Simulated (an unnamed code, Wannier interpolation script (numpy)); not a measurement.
# honeycomb sheet of AlP: spin Hall conductivity from Wannier functions

Aim: the intrinsic spin Hall conductivity of honeycomb sheet of AlP and its change with filling.

Calculated with the unnamed code; PBE, plane waves, spinors with spin–orbit coupling; Wannier interpolation.

## 1. Starting point

The cell holds 2 atoms: 1 Al and 1 P. Cell: a = 3.810 Å, b = 3.810 Å, c = 13.600 Å, α = 90.0°, β = 90.0°, γ = 120.0°. own sheet built from covalent radii, 13 A of vacuum; start for a relaxation. Vacuum lies along c.

 

## 2. Coarse relaxation

The built sheet is only a guess, so atoms and in-plane cell are relaxed first, cheaply: no spin–orbit coupling and a coarse mesh. The height of the cell is held.

The input, input.yaml:

```yaml
crystal:
  lattice:
    - [3.809882, 0.0, 0.0]
    - [-1.904941, 3.299455, 0.0]
    - [0.0, 0.0, 13.6]
  atoms:
    - { symbol: Al, position: [0.33333333, 0.66666667, 0.52205882] }
    - { symbol: P, position: [0.66666667, 0.33333333, 0.47794118] }
kpoints:
  mp_grid: { grid: [5, 5, 1] }
scf:
  occupations: { method: fermi_dirac, width: 0.05 }
  max_iter: 100
  lower_state_search: "off"
hamiltonian:
  xc: pbe
  pseudopotentials: { kind: paw, paw: { folder: soft_1 } }
relax:
  adjacent_minimum: "off"
  f_tol: 0.05
  max_steps: 40
  cell: { fix: [c, alpha, beta] }
```

On the command line:

```sh
> dft run input.yaml --threads 4 --pin off --max-ram 10240MiB --backend cpu --events-out ev --progress --plain --runs-dir out
```

Numbers of over 12 decimals in the logs are rounded to 6 here.

The program printed:

```text
Engine: dft, aarch64-unknown-linux-gnu
Pseudopotentials: kind: paw
Pseudopotential: Al, paw, valence charge 3, recommended cutoff 420 eV (normal), soft_1/Al.paw
Pseudopotential: P, paw, valence charge 5, recommended cutoff 420 eV (normal), soft_1/P.paw
Functional definition: PBE
  parameter kappa = 0.804
  parameter beta = 0.066725
  exchange = pbe_x(kappa = kappa, mu = beta*pi^2/3)
[...]
--- Relaxed structure (5 steps of the walk, 5 accepted, 1 SCFs on fresh bases) ---
  F+E_penalty+E_count = -1293.38421067 eV   max|allowed force component| = 3.486e-3 eV/Å   (the final SCF, on the basis selected at the relaxed cell)
  cell:  # Å, volume = 182.7288 Å³
    - [3.938843, 9.545040364488806e-18, 0]
    - [-1.969422, 3.411138, 0]
    - [0, 0, 13.6]
  atoms:
    - { symbol: Al, position: [0.333333, 0.666667, 0.501030] }
    - { symbol: P, position: [0.666667, 0.333333, 0.498970] }
[key lines of the parts left out:]
SCF converged after 7 iterations
Free energy (F): -1293.384211 eV
Fermi energy:    -1.873825 eV
P = ⅓ Tr σ = 0.0020 GPa (0.020 kbar)
```

Run time: 3.9 s. Hardware: 4 threads of Arm Neoverse N1, shared host; peak memory 0.34 GiB.

The steps of the relaxation:

```csv
step,energy less that of the first step (eV),largest force component (eV/Å),pressure (GPa),volume (Å³)
1,0.0000,0.4478,0.64,170.96
2,-0.0786,0.2876,0.03,178.30
3,-0.1073,0.1290,-0.15,181.90
4,-0.1191,0.0120,0.04,182.27
5,-0.1197,0.0035,0.00,182.73
6*,-0.1201,0.0035,0.00,182.73
```

Relaxation steps marked * repeat the geometry before them on a plane-wave basis chosen anew for their cell, so energy and pressure can jump there.

The run keeps the 6 symmetry operations that it works with, so distortions that break them were not tested.

```csv
cell as run,before,after,change
a (Å),3.810,3.939,+3.4 %
b (Å),3.810,3.939,+3.4 %
```

The atoms that moved most (Å, along periodic axes as changes of fractional coordinates times the final cell, across vacuum about the mean position):

```csv
atom,dx,dy,dz,length
Al1,0.000,0.000,-0.286,0.286
P2,0.000,0.000,0.286,0.286
```

Final coordinates:

```
Al P
1.0
     3.93884    0.00000    0.00000
    -1.96942    3.41114    0.00000
     0.00000    0.00000   13.60000
Al P
1 1
Direct
  0.33333 0.66667 0.50103
  0.66667 0.33333 0.49897
```

## 3. Relaxation

A finer mesh and a tighter force limit carry the relaxation on; a new start also renews the basis for the changed cell.

input.yaml, the sections that differ from step 2:

```yaml
crystal:
  lattice:
    - [3.9388433531, 0.0, 0.0]
    - [-1.9694216766, 3.4111384053, 0.0]
    - [0.0, 0.0, 13.6]
  atoms:
    - { symbol: Al, position: [0.3333333333, 0.6666666667, 0.5010295154] }
    - { symbol: P, position: [0.6666666667, 0.3333333333, 0.4989704846] }
kpoints:
  mp_grid: { grid: [7, 7, 1] }
relax:
  adjacent_minimum: "off"
  f_tol: 0.01
  max_steps: 60
  cell: { fix: [c, alpha, beta] }
# scf, hamiltonian: as in step 2
```

The program printed:

```text
[...]
Crystal: 2 atoms, lattice volume = 182.729 Å³
Basis set: ecut = 420 eV, 3621 PW (Γ), exchange–correlation on 54×54×192 points (8 copies of the dense FFT grid, shifted against one another)
Bands: 8, of which v1, the nominal top of the filled ones, is band 4 counted from 1 (3 counted from 0)
Symmetry: 6 space group operations
[...]
k-points: 8 of 49 (time reversal used)
[...]
-0.000000       0.000000      -0.000038
  P = ⅓ Tr σ = 0.0013 GPa (0.013 kbar)
--- Relaxed structure (1 steps of the walk, 1 accepted, 1 SCFs on fresh bases) ---
[...]
cell:  # Å, volume = 182.7288 Å³
    - [3.938843, 2.88673613717836e-11, 0.0]
    - [-1.969422, 3.411138, 0.0]
    - [0.0, 0.0, 13.6]
  atoms:
    - { symbol: Al, position: [0.333333, 0.666667, 0.5010295154] }
    - { symbol: P, position: [0.666667, 0.333333, 0.4989704846] }
[key lines of the parts left out:]
SCF converged after 6 iterations
Free energy (F): -1293.396669 eV
Fermi energy:    -1.883512 eV
```

Wall time 1.9 s (4 threads); peak memory 0.35 GiB; 5.8 s of CPU time.

Little changed from the start: no atom moved by 0.005 Å and no cell edge by 0.1 %.

## 4. SCF on spinors

Without spin–orbit coupling the spin Hall conductivity of a non-magnetic crystal vanishes, so the run uses two-component states. It also sets the energy scale for the windows of the Wannier step. A path through the zone is solved too, as a test for the model.

The input, input.yaml:

```yaml
crystal:
  lattice:
    - [3.9388433531, 0.0, 0.0]
    - [-1.9694216766, 3.4111384053, 0.0]
    - [0.0, 0.0, 13.6]
  atoms:
    - { symbol: Al, position: [0.3333333333, 0.6666666667, 0.5010295154] }
    - { symbol: P, position: [0.6666666667, 0.3333333333, 0.4989704846] }
kpoints:
  mp_grid: { grid: [6, 6, 1] }
  band_path:
    path:
      - [0.0, 0.0, 0.0]
      - [0.5, 0.0, 0.0]
      - [0.3333333333, 0.3333333333, 0.0]
      - [0.0, 0.0, 0.0]
    npoints: 15
scf:
  occupations: { method: fermi_dirac, width: 0.05 }
  n_extra_bands: 10
  max_iter: 120
  lower_state_search: "off"
  mixing: { algorithm: anderson, beta: 0.1, ndim: 2 }
hamiltonian:
  xc: pbe
  pseudopotentials: { kind: paw_fr, paw: { folder: soft_1 } }
magnetization:
  noncollinear: true
  spin_orbit: true
output:
  write_bands: true
  eigenvalues: true
checkpoint:
  write: ck
basis:
  ecutrho_ratio: 4
```

The program printed:

```text
[...]
non-collinear run that drives no moment, with spin-orbit: no starting moment large enough to seed its density (crystal.atoms[].spin), no starting occupations that ask for one, no magnetisation constraint and no magnetic field, so the semilocal B_xc is pinned to zero
Crystal: 2 atoms, lattice volume = 182.729 Å³
Basis set: ecut = 420 eV, 3621 PW (Γ)
Bands: 18, of which v1, the nominal top of the filled ones, is band 8 counted from 1 (7 counted from 0)
Symmetry: 6 space group operations + 6 with time reversal
[...]
k-points: 7 of 36 (time reversal used)
Projection manifold: j_resolved (fully-relativistic pseudo-atomic orbitals)
[...]
SCF iter   1: F=—  HF=-1294.069597 eV  |F-HF|=—  |Δ(HF+E_count)|=         —  Δρ=2.56e-2  dr2=2.23e0  dr2_m=0.00e0 (ungated)  ethr=3.10e-3  |M|=0.00e0 ∫|m|=0.00e0 μB  |m|>n=0.0e0 m-floor=0.0e0 τ_xc=0.0e0  β_m=0.10  ⟨swp⟩=10.0  Hψ=1106  notcnv=0
[...]
spin=Noncollinear: Resta preconditioning applied to the charge; magnetization (m_x, m_y, m_z) channels mix plain (no charge-response kernel on spin).
SCF iter   2: F=—  HF=-1293.855465 eV  |F-HF|=—  |Δ(HF+E_count)|=   2.14e-1  Δρ=2.20e-2  dr2=1.55e0  dr2_m=0.00e0 (ungated)  ethr=3.10e-3  |M|=0.00e0 ∫|m|=0.00e0 μB  |m|>n=0.0e0 m-floor=0.0e0 τ_xc=0.0e0  β_m=0.10  ⟨swp⟩=1.1  Hψ=184  notcnv=0  defer=2  κ⁻¹=1.0e0(r=1)
[...]
SCF iter  19: F=-1293.399096 eV  HF=-1293.399096 eV  |F-HF|=3.96e-8  |Δ(HF+E_count)|=   3.24e-9  Δρ=3.92e-6  dr2=5.85e-8  dr2_m=0.00e0 (ungated)  ethr=1.25e-9  |M|=0.00e0 ∫|m|=0.00e0 μB  |m|>n=0.0e0 m-floor=0.0e0 τ_xc=0.0e0  ⟨swp⟩=1.0  Hψ=308  notcnv=0
SCF 1 converged in 19 iterations: F = -1293.399096 eV  dr2 = 5.85e-8
[...]
NSCF: frozen V_eff on 46 k-points
SCF converged after 19 iterations
Stability not checked: this state was not tested for a lower state beside it, because the mixer in use, unlike msr1, does not test its closes by its own steps (another_mixer; see scf.mixing.algorithm and scf.lower_state_search)
Magnetization: |M| = 0.0000 μB,  M = (+0.0000, +0.0000, +0.0000) μB
Absolute magnetization: 0.0000 μB (∫|m|)
  site 0: m = (+0.0000, +0.0000, +0.0000) μB, |m| = 0.0000 μB  (R = 0.94 Å)
  site 1: m = (+0.0000, +0.0000, +0.0000) μB, |m| = 0.0000 μB  (R = 0.94 Å)
Free energy (F): -1293.399096 eV
[...]
Internal energy: -1293.399096 eV  (E = F + TS)
E sigma→0 (E₀):  -1293.399096 eV
Fermi energy:    -1.860967 eV
[...]
--- Band table (eV; the first three rows and the last of 7) ---
  k-point 0: bands = [... 4 lower, -3.9765, -3.9765, -3.9366, -3.9366, -0.6855, -0.6855, 1.3685, 1.3685, ... 6 higher]
  k-point 1: bands = [... 4 lower, -4.6223, -4.6215, -4.2667, -4.2667, 0.0828, 0.0835, 1.3372, 1.3380, ... 6 higher]
  k-point 2: bands = [... 4 lower, -4.7515, -4.7515, -3.8972, -3.8969, -0.3836, -0.3834, 0.6489, 0.6493, ... 6 higher]
  k-point 6: bands = [... 4 lower, -6.4947, -6.4812, -3.0058, -3.0057, -0.3543, -0.3541, 2.3928, 2.3928, ... 6 higher]
```

It took 11 s on 4 threads; peak memory 0.53 GiB; 41 s of CPU time.

Numbers from this step:

```
Fermi energy                      : -1.861 eV
gap, the smaller of mesh and path : 2.32 eV
```

The run, held to time reversal, converged; its Fermi energy lies at -1.86 eV on this program's zero.

## 5. Topological invariants

The run restarts from the converged density, follows the filled states over planes of the zone, and reads parities where the symmetry of the state allows it.

input.yaml, the sections that differ from step 4:

```yaml
kpoints:
  mp_grid: { grid: [6, 6, 1] }
checkpoint:
  read: ck
output:
  topological_invariants: true
# crystal, scf, hamiltonian, magnetization, basis: as in step 4
```

The program printed:

```text
[...]
Crystal: 2 atoms, lattice volume = 182.729 Å³
Basis set: ecut = 420 eV, 3621 PW (Γ)
Bands: 18, of which v1, the nominal top of the filled ones, is band 8 counted from 1 (7 counted from 0)
Symmetry: 6 space group operations + 6 with time reversal
[...]
k-points: 7 of 36 (time reversal used)
[...]
--- Topological invariants of the lowest 8 bands, as many as the electrons (of this functional, at the state reached) ---
  two sampled axes: the sheet's index is ν = 0
  bands 8 and 9 are separated throughout the plane, as estimated from the states at the SCF's k-points
  smallest direct gap kept (no minimum is searched for): 2.6300 eV, known to 9.0e-4 eV, at k = (0.0000, -0.5000, 0.0000) in reciprocal vectors
  plane       ν
  k3 = 0      0
[key lines of the parts left out:]
Converged-ψ floor refinement (derivative, response, wavefunction or occupation consumer): ⟨swp⟩=4.7  Hψ=1336  notcnv=0
SCF converged after 2 iterations
Magnetization: |M| = 0.0000 μB,  M = (+0.0000, +0.0000, +0.0000) μB
Free energy (F): -1293.399096 eV
Fermi energy:    -1.860943 eV
```

Wall time 6.5 s (4 threads); peak memory 0.53 GiB.

Planes of the zone:

```csv
normal,place,result
b3,centre,ν = 0
```

The Z₂ index is 0: no edge states are protected by time reversal.

## 6. Overlaps and projections

Hall sums need up to millions of k-points, far too many to solve directly. Wannier functions carry the Hamiltonian from a coarse mesh to any point. States in the frozen window are kept exactly on the mesh, and the wide outer window gives the s and p orbitals states to project on.

Trial orbitals: Al 3s, Al 3p, P 3s and P 3p (16 spinor functions). The windows are counted from -1.84 eV, midway between the highest filled and the lowest empty state of the run before: outer to 11.4 eV above it, frozen to 3.0 eV.

Changes to input.yaml since step 5:

```diff
@@ -27,2 +27,10 @@
 output:
-  topological_invariants: true
+  wannier:
+    kmesh: [4, 4, 1]
+    projections:
+      - { species: Al, l: s, shell: 3 }
+      - { species: Al, l: p, shell: 3 }
+      - { species: P, l: s, shell: 3 }
+      - { species: P, l: p, shell: 3 }
+    seedname: w
+    disentanglement: { window: [-14.59, 9.59], frozen_window: [-14.59, 1.2] }
```

The program printed:

```text
[...]
Crystal: 2 atoms, lattice volume = 182.729 Å³
Basis set: ecut = 420 eV, 3621 PW (Γ)
Bands: 18, of which v1, the nominal top of the filled ones, is band 8 counted from 1 (7 counted from 0)
Symmetry: 6 space group operations + 6 with time reversal
[...]
k-points: 7 of 36 (time reversal used)
Projection manifold: j_resolved (fully-relativistic pseudo-atomic orbitals)
[...]
SCF iter   2: F=-1293.399096 eV  HF=-1293.399096 eV  |F-HF|=2.65e-8  |Δ(HF+E_count)|=  2.27e-10  Δρ=3.28e-6  dr2=4.03e-8  dr2_m=0.00e0 (ungated)  ethr=7.39e-10  |M|=0.00e0 ∫|m|=0.00e0 μB  |m|>n=0.0e0 m-floor=0.0e0 τ_xc=0.0e0  ⟨swp⟩=9.1  Hψ=656  notcnv=0
SCF 1 converged in 2 iterations: F = -1293.399096 eV  dr2 = 4.03e-8
[...]
the Wannier pass solved 6 of the 16 points of its mesh, and has the states at the others by symmetry: states obtained by the crystal's operations at points that were solved too leave a residual of 2.04e-13 eV (read by the count's bands and the next), within 6.67e-6 eV
[...]
SCF converged after 2 iterations
[...]
Magnetization: |M| = 0.0000 μB,  M = (+0.0000, +0.0000, +0.0000) μB
Absolute magnetization: 0.0000 μB (∫|m|)
  site 0: m = (+0.0000, +0.0000, +0.0000) μB, |m| = 0.0000 μB  (R = 0.94 Å)
  site 1: m = (+0.0000, +0.0000, +0.0000) μB, |m| = 0.0000 μB  (R = 0.94 Å)
Free energy (F): -1293.399096 eV
[...]
Internal energy: -1293.399096 eV  (E = F + TS)
E sigma→0 (E₀):  -1293.399096 eV
Fermi energy:    -1.860943 eV
[...]
--- Band table (eV; the first three rows and the last of 7) ---
  k-point 0: bands = [... 4 lower, -3.9764, -3.9764, -3.9366, -3.9366, -0.6855, -0.6855, 1.3685, 1.3685, ... 6 higher]
  k-point 1: bands = [... 4 lower, -4.6223, -4.6214, -4.2667, -4.2666, 0.0828, 0.0835, 1.3372, 1.3380, ... 6 higher]
  k-point 2: bands = [... 4 lower, -4.7515, -4.7515, -3.8971, -3.8969, -0.3836, -0.3834, 0.6489, 0.6493, ... 6 higher]
  k-point 6: bands = [... 4 lower, -6.4947, -6.4811, -3.0058, -3.0056, -0.3543, -0.3541, 2.3928, 2.3928, ... 6 higher]
```

It took 18 s on 4 threads; peak memory 0.6 GiB.

The run wrote the overlaps, projections and energies for the next step.

## 7. Interpolation on dense meshes

Now the model is summed over the zone. Several meshes show the convergence; the finer ones use the symmetry of the state to skip equivalent points.

A script picks the subspace from the projections, lowers the spread by a short descent, and takes spin and orbital operators from the orthonormalised projections. Pairs of states closer than 0.02 eV are damped in the spin and orbital sums (the key broadening serves the optics alone). Meshes are rounded to multiples of the Wannier mesh, and the results are averaged over the point group, which imposes its zeros and equalities. The tops of the windows are set anew from the energies on the Wannier mesh. The cell holds 13.6 Å along the normal, vacuum included. Logs give S/cm of that cell; tables and results give the sheet's conductance, and components with a current or field along the normal have no meaning.

The input, berry.in:

```
seed = w
model = projections
fermi_energy = -1.84557
temperature = 100
threads = 4
meshes = 48 48 1  104 104 1  152 152 1
reduce_mesh = true
outer_window = -14.59 9.47
frozen_window = -14.59 1.45
subspace_iterations = 15
spread_steps = 150
start = atomic
broadening = 0.1
plane = -0.5 -0.5 -0.0  1 0 0  0 1 0
plane_points = 61
bands_file = bands.tsv
path = 0 0 0  0.5 -0 0  0.33333333 0.33333333 0  0 0 0
check_window = 2.66
```

On the command line:

```sh
> python berry.py berry.in
```

The program printed:

```text
Wannier interpolation of Berry-phase quantities

 bands 42, functions 16, k-points 16 (4 4 1), neighbours 8
 states in the outer window: 32 to 40; frozen: 10 to 12
 subspace: Omega_I = 25.8939 A^2 after 15 iterations; least singular value of the projections 3.97e-02; spread descent 150 steps; share on the trial orbitals 0.9418
 total spread 33.4760 A^2
   n      centre (A)                     spread (A^2)
   1    0.1710    2.3735    5.9140     2.3019
   2    0.7335    2.6966    6.5161     2.4275
   3    0.4115    2.5109    7.5597     2.3947
   4    0.0074    2.2791    7.6890     3.5433
   5   -0.7242    2.8255    6.9025     2.4939
   6   -0.7496    2.7156    6.5543     2.4099
[...]
sums are averaged over 12 operations of the point group (6 with time reversal)

 bands on the path within 2.66 eV of the Fermi level: miss against the run's own, r.m.s. 140.6 meV, largest 580 meV (452 levels)
 model ready after 1 s

 anomalous Hall conductivity at the Fermi level (S/cm)
   mesh            T = 0: yz          zx          xy    |  T: yz          zx          xy       seconds   points summed
   48   48    1          0.0         0.0         0.0  |         0.0         0.0         0.0       0.7      2304
  104  104    1          0.0         0.0         0.0  |         0.0         0.0         0.0       0.4      1120
  152  152    1          0.0         0.0         0.0  |         0.0         0.0         0.0       0.7      2240
 mesh 48 48 1: spin Hall z:xy x:yz y:zx       0.1       0.1       0.1; orbital     -76.2      74.7      71.0; Nernst   0.000   0.000   0.000
 mesh 104 104 1: spin Hall z:xy x:yz y:zx     -16.6       0.1       0.1; orbital     -76.0      74.4      65.4; Nernst   0.000   0.000   0.000
 mesh 152 152 1: spin Hall z:xy x:yz y:zx     -16.6       0.1       0.1; orbital     -76.0      74.4      65.4; Nernst   0.000   0.000   0.000
 largest part removed by the averaging on the shifted mesh 48 48 1 (noise of model and mesh): ahc 0, shc 0, ohc 8

 at the Fermi level, T = 100 K: states below 8.000, density of states 0.000 /eV a cell
[...]
plasma energies xx yy zz (eV):    0.000    0.000    0.000
[...]
spin Hall conductivity ((hbar/e) S/cm); rows current, columns field
   x         0.0        0.0        0.0
             0.0        0.0        0.1
             0.0       -0.1        0.0
   y         0.0        0.0       -0.1
             0.0        0.0        0.0
             0.1        0.0        0.0
   z         0.0      -16.6        0.0
            16.6        0.0        0.0
             0.0        0.0        0.0
 orbital (atom-centred) Hall conductivity ((hbar/e) S/cm); rows current, columns field
   x        -0.8        0.0        0.0
             0.0        0.8       74.4
             0.0      -65.4        0.0
   y         0.0        0.8      -74.4
             0.8        0.0        0.0
            65.4        0.0        0.0
   z         0.0      -76.0        0.0
            76.0        0.0        0.0
             0.0        0.0        0.0
[...]
curvature map on 61 x 61 points: largest |Omega| x y z (A^2)        0.6        1.0       10.0

 done after 4 s
```

The job ended after 5 s (4 threads; peak memory 0.09 GiB; 9.6 s of CPU time).

The model misses the run's bands near the Fermi energy by more than 50 meV r.m.s. or 400 meV, so its sums are not taken as properties.

Read from the output:

- least singular value of the projections: 0.03969
- miss along the path near the Fermi energy, r.m.s.: 0.1406 eV
- miss along the path near the Fermi energy, largest: 0.5799 eV

[end of part 1 of 2]

[Logs and program files are shortened in this print: banners, set-up blocks, solver, clock and traceback lines can be left out without a mark of their own.]

[Logs are printed without paths, hosts, clocks, repeated set-up lines and the standing remarks that a program may print on its own settings, such as how far it seeks lower states.]

[Hosts, paths, dates, database ids (printed as entryN), source tags and the programs' standing remarks are cut or masked in the printed files.]

[Where a cell is said to come from a database of computed structures, the database is the Materials Project.]

[Lattice constants of own cells that a recipe calls measured were typed without a cited source.]
